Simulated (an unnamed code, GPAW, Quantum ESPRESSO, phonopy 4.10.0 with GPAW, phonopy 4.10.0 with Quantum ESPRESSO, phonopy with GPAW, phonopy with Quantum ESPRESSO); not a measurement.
## SiPb (F-43m): what a setting does to phonons from forces

Which setting is enough for the force constants of SiPb (F-43m)?

Main program and level: Quantum ESPRESSO 7.5; DFT PBE, scalar-relativistic, plane waves, JTH PAW pseudopotentials (first level).

The structure was built from a prototype and need not be the compound's stable phase.

### Step 1. Starting point

The structure is cubic, space group F-43m (No. 216). The conventional cell has a = 5.916 Å, b = 5.916 Å, c = 5.916 Å, α = 90.00°, β = 90.00°, γ = 90.00°. Pb has 4 Si at 2.56 Å nearest. Si has 4 Pb at 2.56 Å nearest. Farther neighbours are not listed.

### Step 2. A probe with smearing

A cheap run with smearing and empty bands tells whether the crystal has a gap, which sets the smearing width and the k meshes later on.

This step: DFT PBE, scalar-relativistic, plane waves, PAW; PAW set soft_1 (unnamed code).

Input file input.yaml:

```yaml
crystal:
  lattice:
    - [0.0, 2.95777, 2.95777]
    - [2.95777, 0.0, 2.95777]
    - [2.95777, 2.95777, 0.0]
  atoms:
    - { symbol: Pb, position: [0.0, 0.0, 0.0] }
    - { symbol: Si, position: [0.25, 0.25, 0.25] }
kpoints:
  mp_grid: { grid: [6, 6, 6] }
hamiltonian:
  xc: pbe
  pseudopotentials: { kind: paw, paw: { folder: soft_1 } }
scf:
  occupations: { method: gaussian, width: 0.1 }
output:
  forces: true
  stress: true
  eigenvalues: true
```

On the command line:

```
$ dft run input.yaml --threads 4 --pin off --max-ram 9216MiB --backend cpu --events-out ev --progress --plain --runs-dir out
```

Numbers of over 12 decimals in the logs are rounded to 6 here.

Output:

```text
Engine: dft, aarch64-unknown-linux-gnu
Pseudopotentials: kind: paw
Pseudopotential: Pb, paw, valence charge 14, recommended cutoff 420 eV (normal), soft_1/Pb.paw
Pseudopotential: Si, paw, valence charge 4, recommended cutoff 420 eV (normal), soft_1/Si.paw
Functional definition: PBE
  parameter kappa = 0.804
  parameter beta = 0.066725
  exchange = pbe_x(kappa = kappa, mu = beta*pi^2/3)
  correlation = pbe_c(beta = beta)
Crystal: 2 atoms, lattice volume = 51.752 Å³
Basis set: ecut = 420 eV, 965 PW (Γ), exchange–correlation on 60×60×60 points (8 copies of the dense FFT grid, shifted against one another)
Bands: 13, of which v1, the nominal top of the filled ones, is band 9 counted from 1 (8 counted from 0)
Symmetry: 24 space group operations
Space group: F-43m (ITA 216), of the structure as read, at distance tolerance 3.7e-5 Å
k-points: 16 of 216 (time reversal used)
[...]
E_aug_tail   = 0.000036  (compensation charges beyond the density's cutoff)
  E_ewald      = -1292.329427
  E_smearing   = -0.001312  (= −TS)
  E_closure    = -0.000000  (closes the sum)
  Σ components = -12543.388403   (vs F -12543.388403, Δ=0.00e0)
--- Forces (eV/Å), atoms counted from 1 ---
  atom   1  Pb     0.00000000    -0.00000000    -0.00000000
  atom   2  Si    -0.00000000     0.00000000    -0.00000000
  max |Σ_I F_I| component: 3.70e-17 eV/Å
--- Stress (GPa, compression-positive) ---
       11.502390      -0.000000      -0.000000
       -0.000000      11.502390       0.000000
       -0.000000       0.000000      11.502390
  P = ⅓ Tr σ = 11.5024 GPa (115.024 kbar)
--- Band table (eV; the first three rows and the last of 16) ---
  k-point 0: bands = [... 5 lower, -3.5208, 8.8829, 9.2385, 9.2385, 9.2385, 11.3671, 11.3671, 11.3671]
  k-point 1: bands = [... 5 lower, -3.1896, 6.0638, 8.6801, 8.6801, 9.8009, 12.0400, 12.0400, 12.7815]
  k-point 2: bands = [... 5 lower, -2.2748, 3.2180, 7.9968, 7.9968, 9.3259, 12.5608, 12.5608, 15.1052]
  k-point 15: bands = [... 5 lower, -0.2351, 1.1712, 5.3811, 5.5468, 11.2863, 11.6457, 14.8633, 15.0606]
[key lines of the parts left out:]
SCF converged after 7 iterations
Free energy (F): -12543.388403 eV
Fermi energy:    9.128390 eV
```

Elapsed: 0.44 s, on 4 threads of Arm Neoverse V2, shared host; peak memory 0.29 GiB.

Worked out from the results:

- pressure: 11.50 GPa
- volume per atom: 25.88 Å³
- gap on the k-mesh: 0 eV

No gap opens on this mesh, so smearing is kept; the start stands at 12 GPa.

### Step 3. Relaxing the cell, Quantum ESPRESSO PBE

A level has its own equilibrium cell, which is sought here; levels that aren't relaxed below take the first one's cell. Plane waves with JTH PAW potentials: the basis doesn't move with the atoms and converges with the cutoff.

This step: DFT PBE, scalar-relativistic, plane waves, JTH PAW pseudopotentials (Quantum ESPRESSO 7.5).

Input file relax.py:

```python
import os
import numpy as np
from ase.io import read, write
from ase.calculators.espresso import Espresso, EspressoProfile
from ase.constraints import FixSymmetry
from ase.optimize import BFGS
from ase.filters import FrechetCellFilter

def calculator(label):
    return Espresso(profile=EspressoProfile(command='mpirun -n 4 pw.x -nk 4', pseudo_dir=os.path.abspath('pseudo')), directory=label,
                    pseudopotentials={'Pb': 'Pb.upf', 'Si': 'Si.upf'}, kpts=(12, 12, 12),
                    input_data=dict(ecutwfc=54.0, ecutrho=270.0, occupations='smearing', smearing='fd', degauss=0.00735, conv_thr=1e-10,
                                    mixing_beta=0.7, electron_maxstep=200, tprnfor=True, tstress=True))

atoms = read('POSCAR')
atoms.set_constraint(FixSymmetry(atoms, symprec=1e-3))
atoms.calc = calculator('relax')
opt = BFGS(FrechetCellFilter(atoms), trajectory='relax.traj')
if not opt.run(fmax=0.002, steps=80):
    raise RuntimeError('relaxation not converged')
print('cell', atoms.cell.cellpar().round(4), 'volume per atom', round(atoms.get_volume() / len(atoms), 4))
```

Input file POSCAR:

```
Pb Si
 1.0000000000000000
     0.0000000000000000    2.9577700000000000    2.9577700000000000
     2.9577700000000000    0.0000000000000000    2.9577700000000000
     2.9577700000000000    2.9577700000000000    0.0000000000000000
 Pb  Si 
   1   1
Direct
  0.0000000000000000  0.0000000000000000 -0.0000000000000000
  0.2500000000000000  0.2500000000000000  0.2500000000000000
```

On the command line:

```
$ python relax.py
```

Output:

```text
[clock times left out]
Step          Energy          fmax
BFGS:    0   -12479.043971        1.809008
BFGS:    1   -12479.169048        1.337372
BFGS:    2   -12479.346714        0.239196
BFGS:    3   -12479.355520        0.037693
BFGS:    4   -12479.356074        0.003205
BFGS:    5   -12479.356132        0.001362
cell [ 4.4379  4.4379  4.4379 60.     60.     60.    ] volume per atom 30.9022
```

Relaxation path:

| step | energy less that of the first step (eV) | volume (Å³) |
| --- | --- | --- |
| 1 | 0.0000 | 51.75 |
| 2 | -0.1251 | 53.80 |
| 3 | -0.3027 | 60.05 |
| 4 | -0.3115 | 61.50 |
| 5 | -0.3121 | 61.78 |
| 6 | -0.3122 | 61.80 |

| conventional cell, symmetrised | before | after | change |
| --- | --- | --- | --- |
| a (Å) | 5.916 | 6.276 | +6.1 % |
| b (Å) | 5.916 | 6.276 | +6.1 % |
| c (Å) | 5.916 | 6.276 | +6.1 % |
| volume (Å³/atom) | 25.88 | 30.90 | +19.4 % |

The relaxed structure:

```
Pb Si
1.0
     0.00000    3.13807    3.13807
     3.13807    0.00000    3.13807
     3.13807    3.13807    0.00000
Pb Si
1 1
Direct
  0.00000 0.00000 0.00000
  0.25000 0.25000 0.25000
```

Worked out from the results:

- volume per atom: 30.90 Å³

The cutoff is raised for this step, since the stress converges more slowly than the forces and a low one would shrink the cell.

### Step 4. Forces on displaced atoms, Quantum ESPRESSO PBE (own cell)

At the zone centre all cells move alike, so single atoms of the unit cell are moved, by 0.02 Å along the few directions that symmetry leaves unlike. A plane-wave run of another program serves as the yardstick of the series.

Input file forces.py:

```python
import os
import numpy as np
from ase.io import read, write
from ase.calculators.espresso import Espresso, EspressoProfile
from glob import glob

def calculator(label):
    return Espresso(profile=EspressoProfile(command='mpirun -n 4 pw.x -nk 4', pseudo_dir=os.path.abspath('pseudo')), directory=label,
                    pseudopotentials={'Pb': 'Pb.upf', 'Si': 'Si.upf'}, kpts=(12, 12, 12),
                    input_data=dict(ecutwfc=40.0, ecutrho=200.0, occupations='smearing', smearing='fd', degauss=0.00735, conv_thr=1e-10,
                                    mixing_beta=0.7, electron_maxstep=200, tprnfor=True, tstress=False))

forces = []
for name in sorted(glob('POSCAR-*')):
    atoms = read(name, format='vasp')
    atoms.calc = calculator(name.replace('POSCAR', 'disp'))
    forces.append(atoms.get_forces())
    print(name, 'energy', round(atoms.get_potential_energy(), 6), 'eV  largest force', round(float(abs(forces[-1]).max()), 5), 'eV/A', flush=True)
np.save('forces.npy', np.array(forces))
```

Input file POSCAR:

```
Pb Si
 1.0000000000000000
     0.0000000000000000    3.1380748000000009    3.1380748000000005
     3.1380748000000001    0.0000000000000000    3.1380748000000005
     3.1380748000000001    3.1380748000000005    0.0000000000000000
 Pb  Si 
   1   1
Direct
  0.0000000000000000  0.0000000000000000  0.0000000000000000
  0.2500000000000001  0.2500000000000000  0.2500000000000000
```

Input file displace.py:

```python
import phonopy
from phonopy.interface.calculator import read_crystal_structure, write_supercells_with_displacements

cell, info = read_crystal_structure('POSCAR', interface_mode='vasp')
ph = phonopy.Phonopy(cell, supercell_matrix=[1, 1, 1], primitive_matrix='P')
ph.generate_displacements(distance=0.02)
write_supercells_with_displacements('vasp', ph.supercell, ph.supercells_with_displacements)
ph.save('phonopy_disp.yaml')
print(len(ph.supercells_with_displacements), 'displaced supercells of', len(ph.supercell), 'atoms')
```

On the command line:

```
$ python displace.py
$ python forces.py
```

Output:

```text
POSCAR-001 energy -12479.335314 eV  largest force 0.0949 eV/A
POSCAR-002 energy -12479.335303 eV  largest force 0.0954 eV/A
```

The largest force component is 0.095 eV/Å. The forces are taken at 40 Ry, well under the cutoff of the relaxation, so they carry a larger basis error.

### Step 5. From forces to phonons, Quantum ESPRESSO PBE (own cell)

Forces over shifts give the constants, symmetry fills in the rest, and the drift of the forces is removed so that the acoustic modes vanish at Γ.

Input file phonons.py:

```python
import numpy as np
import phonopy

ph = phonopy.load('phonopy_disp.yaml', produce_fc=False, is_nac=False)
f = np.load('forces.npy')
ph.forces = f - f.mean(axis=1, keepdims=True)
ph.produce_force_constants()
ph.symmetrize_force_constants()
ph.run_qpoints([[0, 0, 0]])
print('THz', np.round(ph.qpoints.frequencies[0], 3))
ph.set_irreps([0, 0, 0], degeneracy_tolerance=0.05)
ph.show_irreps()
```

On the command line:

```
$ python phonons.py
```

Output:

```text
THz [-0.     0.     0.     8.154  8.154  8.154]

-------------------------------
  Irreducible representations
-------------------------------
q-point: [0. 0. 0.]
Point group: -43m
Point group at q-point: -43m

Original rotation matrices:

     1         2         3         4         5         6
 --------  --------  --------  --------  --------  --------
  1  0  0   0  1  0   0  0  1  -1 -1 -1  -1 -1 -1   1  0  0
  0  1  0   0  0  1  -1 -1 -1   1  0  0   0  0  1  -1 -1 -1
  0  0  1  -1 -1 -1   1  0  0   0  1  0   0  1  0   0  0  1

     7         8         9        10        11        12
 --------  --------  --------  --------  --------  --------
  0  1  0   0  0  1  -1 -1 -1   1  0  0   0  1  0   0  0  1
  1  0  0   0  1  0   1  0  0   0  1  0   0  0  1  -1 -1 -1
 -1 -1 -1   1  0  0   0  0  1  -1 -1 -1   1  0  0   0  1  0

    13        14        15        16        17        18
 --------  --------  --------  --------  --------  --------
  1  0  0   0  1  0   0  0  1  -1 -1 -1   0  1  0   0  0  1
 -1 -1 -1   1  0  0   0  1  0   0  0  1  -1 -1 -1   1  0  0
  0  1  0   0  0  1  -1 -1 -1   1  0  0   0  0  1  -1 -1 -1

    19        20        21        22        23        24
 --------  --------  --------  --------  --------  --------
 -1 -1 -1   1  0  0   0  0  1  -1 -1 -1   1  0  0   0  1  0
  0  1  0   0  0  1   1  0  0   0  1  0   0  0  1  -1 -1 -1
  1  0  0   0  1  0   0  1  0   0  0  1  -1 -1 -1   1  0  0

Transformation matrix:

 0.000  0.500  0.500
-0.500 -0.500  0.000
 0.500  0.000  0.500

Rotation matrices after transformation matrix:

     E        S4        C2        S4        C2        sgd
 --------  --------  --------  --------  --------  --------
  1  0  0   0  1  0  -1  0  0   0 -1  0   1  0  0   0  1  0
  0  1  0  -1  0  0   0 -1  0   1  0  0   0 -1  0   1  0  0
  0  0  1   0  0 -1   0  0  1   0  0 -1   0  0 -1   0  0  1

    C2        sgd       C3        sgd       C3        S4
 --------  --------  --------  --------  --------  --------
 -1  0  0   0 -1  0   0  0  1   0  0 -1   0  0  1   0  0 -1
  0  1  0  -1  0  0   1  0  0   0  1  0  -1  0  0   0 -1  0
  0  0 -1   0  0  1   0  1  0  -1  0  0   0 -1  0   1  0  0

    C3        sgd       C3        S4        C3        S4
 --------  --------  --------  --------  --------  --------
  0  0 -1   0  0  1   0  0 -1   0  0  1   0  1  0  -1  0  0
  1  0  0   0  1  0  -1  0  0   0 -1  0   0  0  1   0  0 -1
  0 -1  0   1  0  0   0  1  0  -1  0  0   1  0  0   0  1  0

    C3        sgd       C3        sgd       C3        S4
 --------  --------  --------  --------  --------  --------
  0 -1  0   1  0  0   0 -1  0   1  0  0   0  1  0  -1  0  0
  0  0  1   0  0 -1   0  0 -1   0  0  1   0  0 -1   0  0  1
 -1  0  0   0 -1  0   1  0  0   0  1  0  -1  0  0   0 -1  0

Character table:

  1 (  -0.000): T2
    ( 3,   0.0) ( 1, 180.0) ( 1, 180.0) ( 1, 180.0) ( 1, 180.0) ( 1,   0.0)
    ( 1, 180.0) ( 1,   0.0) ( 0,   0.0) ( 1,   0.0) ( 0,   0.0) ( 1, 180.0)
    ( 0,   0.0) ( 1,   0.0) ( 0,   0.0) ( 1, 180.0) ( 0,   0.0) ( 1, 180.0)
    ( 0,   0.0) ( 1,   0.0) ( 0,   0.0) ( 1,   0.0) ( 0,   0.0) ( 1, 180.0)

  4 (   8.154): T2
    ( 3,   0.0) ( 1, 180.0) ( 1, 180.0) ( 1, 180.0) ( 1, 180.0) ( 1,   0.0)
    ( 1, 180.0) ( 1,   0.0) ( 0,   0.0) ( 1,   0.0) ( 0,   0.0) ( 1, 180.0)
    ( 0,   0.0) ( 1,   0.0) ( 0,   0.0) ( 1, 180.0) ( 0,   0.0) ( 1, 180.0)
    ( 0,   0.0) ( 1,   0.0) ( 0,   0.0) ( 1,   0.0) ( 0,   0.0) ( 1, 180.0)
```

Worked out from the results:

| Item | Value |
| --- | --- |
| highest optical zone-centre mode (no LO-TO term) | 272.0 cm⁻¹ |
| lowest optical zone-centre mode | 272.0 cm⁻¹ |

No LO-TO term; unit eigenvectors of the mass-weighted matrix. Modes at Γ, with each element's share of the kinetic energy:

| mode | frequency (cm⁻¹) | symmetry | Pb % | Si % |
| --- | --- | --- | --- | --- |
| 1 | 0.0 | T2 | 88 | 12 |
| 2 | 0.0 | T2 | 88 | 12 |
| 3 | 0.0 | T2 | 88 | 12 |
| 4 | 272.0 | T2 | 12 | 88 |
| 5 | 272.0 | T2 | 12 | 88 |
| 6 | 272.0 | T2 | 12 | 88 |

Displacements in mode 4 (272.0 cm⁻¹), the largest set to 1:
```
Pb1  0.00 -0.14  0.00
Si2  0.00  1.00  0.00
```

The lowest optical mode at Γ lies at 272 cm⁻¹.

### Step 6. Displaced cells, shift 0.02 Å

A small shift can drown in the noise of the forces and a large one picks up anharmonic terms, so the shift is scanned. Atomic orbitals (sz(dzp)) on a grid make a smaller and less complete basis than plane waves.

This step: DFT PBE, scalar-relativistic, numerical atomic orbitals (sz(dzp)), GPAW PAW setups (GPAW 26.7.0).

Input file forces.py:

```python
import os
import numpy as np
from ase.io import read, write
from gpaw import GPAW, FermiDirac
from glob import glob
from ase.parallel import parprint, world

def calculator(label):
    return GPAW(mode='lcao', basis='sz(dzp)', h=0.14, xc='PBE', kpts={'size': (12, 12, 12), 'gamma': True},
                occupations=FermiDirac(0.1), convergence={'density': 1e-7}, maxiter=200, txt=label + '.txt')

forces = []
for name in sorted(glob('POSCAR-*')):
    atoms = read(name, format='vasp')
    atoms.calc = calculator(name.replace('POSCAR', 'disp'))
    forces.append(atoms.get_forces())
    parprint(name, 'energy', round(atoms.get_potential_energy(), 6), 'eV  largest force', round(float(abs(forces[-1]).max()), 5), 'eV/A', flush=True)
if world.rank == 0:
    np.save('forces.npy', np.array(forces))
```

POSCAR is that of step 4.

displace.py is that of step 4.

On the command line:

```
$ python displace.py
$ mpirun -n 4 gpaw python forces.py
```

Output:

```text
POSCAR-001 energy -6.859895 eV  largest force 0.1237 eV/A
POSCAR-002 energy -6.859744 eV  largest force 0.12646 eV/A
```

The largest force component is 0.13 eV/Å.

### Step 7. Force constants by phonopy, shift 0.02 Å

phonons.py is that of step 5.

On the command line:

```
$ python phonons.py
```

Output:

```text
THz [0.   0.   0.   9.27 9.27 9.27]

-------------------------------
  Irreducible representations
-------------------------------
q-point: [0. 0. 0.]
Point group: -43m
Point group at q-point: -43m

Original rotation matrices:

     1         2         3         4         5         6
 --------  --------  --------  --------  --------  --------
  1  0  0   0  1  0   0  0  1  -1 -1 -1  -1 -1 -1   1  0  0
  0  1  0   0  0  1  -1 -1 -1   1  0  0   0  0  1  -1 -1 -1
  0  0  1  -1 -1 -1   1  0  0   0  1  0   0  1  0   0  0  1

     7         8         9        10        11        12
 --------  --------  --------  --------  --------  --------
[...]
13        14        15        16        17        18
 --------  --------  --------  --------  --------  --------
[...]
19        20        21        22        23        24
[...]
Transformation matrix:

 0.000  0.500  0.500
-0.500 -0.500  0.000
 0.500  0.000  0.500

Rotation matrices after transformation matrix:

     E        S4        C2        S4        C2        sgd
[...]
C2        sgd       C3        sgd       C3        S4
[...]
C3        sgd       C3        S4        C3        S4
 --------  --------  --------  --------  --------  --------
[...]
C3        sgd       C3        sgd       C3        S4
 --------  --------  --------  --------  --------  --------
[...]
0  0  1   0  0 -1   0  0 -1   0  0  1   0  0 -1   0  0  1
 -1  0  0   0 -1  0   1  0  0   0  1  0  -1  0  0   0 -1  0

Character table:

  1 (  -0.000): T2
    ( 3,   0.0) ( 1, 180.0) ( 1, 180.0) ( 1, 180.0) ( 1, 180.0) ( 1,   0.0)
    ( 1, 180.0) ( 1,   0.0) ( 0,   0.0) ( 1,   0.0) ( 0,   0.0) ( 1, 180.0)
    ( 0,   0.0) ( 1,   0.0) ( 0,   0.0) ( 1, 180.0) ( 0,   0.0) ( 1, 180.0)
[...]
4 (   9.270): T2
[...]
( 0,   0.0) ( 1,   0.0) ( 0,   0.0) ( 1, 180.0) ( 0,   0.0) ( 1, 180.0)
    ( 0,   0.0) ( 1,   0.0) ( 0,   0.0) ( 1,   0.0) ( 0,   0.0) ( 1, 180.0)
```

The highest optical mode goes from 272 cm⁻¹ in the first run to 309 cm⁻¹ in the same cell.

### Step 8. The two compared: Quantum ESPRESSO PBE JTH PAW 40 (own cell) and GPAW PBE sz(dzp), shift 0.02 A

Both runs label their modes, so like is set beside like.

Numbers from this step:

```yaml
root_mean_square_difference: 37.23 cm⁻¹
largest_difference: 37.23 cm⁻¹
```

Optical modes, paired by symmetry label. Frequencies side by side, by row:

| q (reciprocal lattice) | mode | Quantum ESPRESSO PBE JTH PAW 40 (own cell) (cm⁻¹) | GPAW PBE sz(dzp), shift 0.02 A (cm⁻¹) |
| --- | --- | --- | --- |
| 0 0 0 | 4 | 272 | 309.2 |
| 0 0 0 | 5 | 272 | 309.2 |
| 0 0 0 | 6 | 272 | 309.2 |

The largest difference on the solved modes is 37.2 cm⁻¹, 14 % of the first level's highest frequency, on a mode that goes from 272 to 309 cm⁻¹.

### Step 9. Displaced cells, shift 0.001 Å

forces.py is that of step 6.

POSCAR is that of step 6.

displace.py: that of step 6 with these lines changed.

```diff
@@ -5,3 +5,3 @@
 ph = phonopy.Phonopy(cell, supercell_matrix=[1, 1, 1], primitive_matrix='P')
-ph.generate_displacements(distance=0.02)
+ph.generate_displacements(distance=0.001)
 write_supercells_with_displacements('vasp', ph.supercell, ph.supercells_with_displacements)
```

On the command line:

```
$ python displace.py
$ mpirun -n 4 gpaw python forces.py
```

Output:

```text
POSCAR-001 energy -6.861504 eV  largest force 0.00636 eV/A
POSCAR-002 energy -6.861503 eV  largest force 0.00607 eV/A
```

The largest force component is 0.0064 eV/Å.

### Step 10. From forces to phonons, shift 0.001 Å

phonons.py is that of step 7.

On the command line:

```
$ python phonons.py
```

Output:

```text
THz [-0.     0.     0.     9.158  9.158  9.158]

-------------------------------
  Irreducible representations
-------------------------------
q-point: [0. 0. 0.]
Point group: -43m
Point group at q-point: -43m

Original rotation matrices:

     1         2         3         4         5         6
 --------  --------  --------  --------  --------  --------
  1  0  0   0  1  0   0  0  1  -1 -1 -1  -1 -1 -1   1  0  0
  0  1  0   0  0  1  -1 -1 -1   1  0  0   0  0  1  -1 -1 -1
  0  0  1  -1 -1 -1   1  0  0   0  1  0   0  1  0   0  0  1

     7         8         9        10        11        12
 --------  --------  --------  --------  --------  --------
[...]
13        14        15        16        17        18
 --------  --------  --------  --------  --------  --------
[...]
19        20        21        22        23        24
[...]
Transformation matrix:

 0.000  0.500  0.500
-0.500 -0.500  0.000
 0.500  0.000  0.500

Rotation matrices after transformation matrix:

     E        S4        C2        S4        C2        sgd
[...]
C2        sgd       C3        sgd       C3        S4
[...]
C3        sgd       C3        S4        C3        S4
 --------  --------  --------  --------  --------  --------
[...]
C3        sgd       C3        sgd       C3        S4
 --------  --------  --------  --------  --------  --------
[...]
0  0  1   0  0 -1   0  0 -1   0  0  1   0  0 -1   0  0  1
 -1  0  0   0 -1  0   1  0  0   0  1  0  -1  0  0   0 -1  0

Character table:

  1 (  -0.000): T2
    ( 3,   0.0) ( 1, 180.0) ( 1, 180.0) ( 1, 180.0) ( 1, 180.0) ( 1,   0.0)
    ( 1, 180.0) ( 1,   0.0) ( 0,   0.0) ( 1,   0.0) ( 0,   0.0) ( 1, 180.0)
    ( 0,   0.0) ( 1,   0.0) ( 0,   0.0) ( 1, 180.0) ( 0,   0.0) ( 1, 180.0)
[...]
4 (   9.158): T2
[...]
( 0,   0.0) ( 1,   0.0) ( 0,   0.0) ( 1, 180.0) ( 0,   0.0) ( 1, 180.0)
    ( 0,   0.0) ( 1,   0.0) ( 0,   0.0) ( 1,   0.0) ( 0,   0.0) ( 1, 180.0)
```

The highest optical mode goes from 272 cm⁻¹ in the first run to 305 cm⁻¹ in the same cell.

(Continued in part 2 of 2.)

[Host names and launcher messages were left out of these logs when they were recorded.]

[Logs are printed without paths, hosts, clocks, repeated set-up lines and the standing remarks that a program may print on its own settings, such as how far it seeks lower states.]

[Hosts, paths, dates, database ids (printed as entryN), source tags and the programs' standing remarks are cut or masked in the printed files.]
